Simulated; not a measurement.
```json
{"subject": "Rh-Ir-Ir-Ir-Rh stack of (111) layers: electron–phonon coupling and resistivity", "lattice_ang": [[2.6625, 0.0, 0.0], [-1.3312, 2.3058, -0.0], [0.0, -0.0, 41.5362]], "atoms": [["Rh", 1.0, 1.0, 0.1345], ["Ir", 0.3333, 0.6667, 0.1861], ["Ir", 0.6667, 0.3333, 0.2392], ["Ir", 1.0, 1.0, 0.2922], ["Rh", 0.3333, 0.6667, 0.3438]], "method": "DFT LDA, scalar-relativistic, plane waves, PAW; PAW set soft_1", "program": "unnamed code", "settings_of_one_run": "cutoff 420 eV, 9×9×1 k-mesh, Methfessel-Paxton occupations, smearing width 0.2 eV, 18×18×1 scattering mesh, 3×3×1 q-mesh, PAW set soft 1", "cost": "8 runs, 35 min in all on 4 threads of Arm Neoverse V2, shared host (the runs of this entry)", "notes": "Values taken over the cell’s volume include its vacuum. The program’s warnings: symmetry narrowed by fft grid. No spin–orbit coupling, which matters for Ir. The structure is a hand-built model. In the run quoted no mode is imaginary at the wavevectors of the 3×3×1 mesh; wavevectors off that mesh are interpolated. Only scattering by harmonic phonons counts; impurities, grain boundaries and thermal expansion are left out. The structure was built by hand as an ordered model, and its stability against other phases was not tested.", "results": {"run": "LDA, q 3×3×1, k 9×9×1, scattering 18×18×1", "coupling_constant_lambda": "0.436", "log_mean_phonon_energy_omega_log": "18.6 meV", "states_at_the_fermi_level": "4.52 states/eV/spin/cell", "sheet_resistance_at_300_k": "61.7 Ω per square", "change_between_its_two_finest_scattering_meshes": "λ 9 %", "time_of_that_run": "19 min"}}
```

[Logs are printed without paths, hosts, clocks, repeated set-up lines and the standing remarks that a program may print on its own settings, such as how far it seeks lower states.]

[Hosts, paths, dates, database ids (printed as entryN), source tags and the programs' standing remarks are cut or masked in the printed files.]
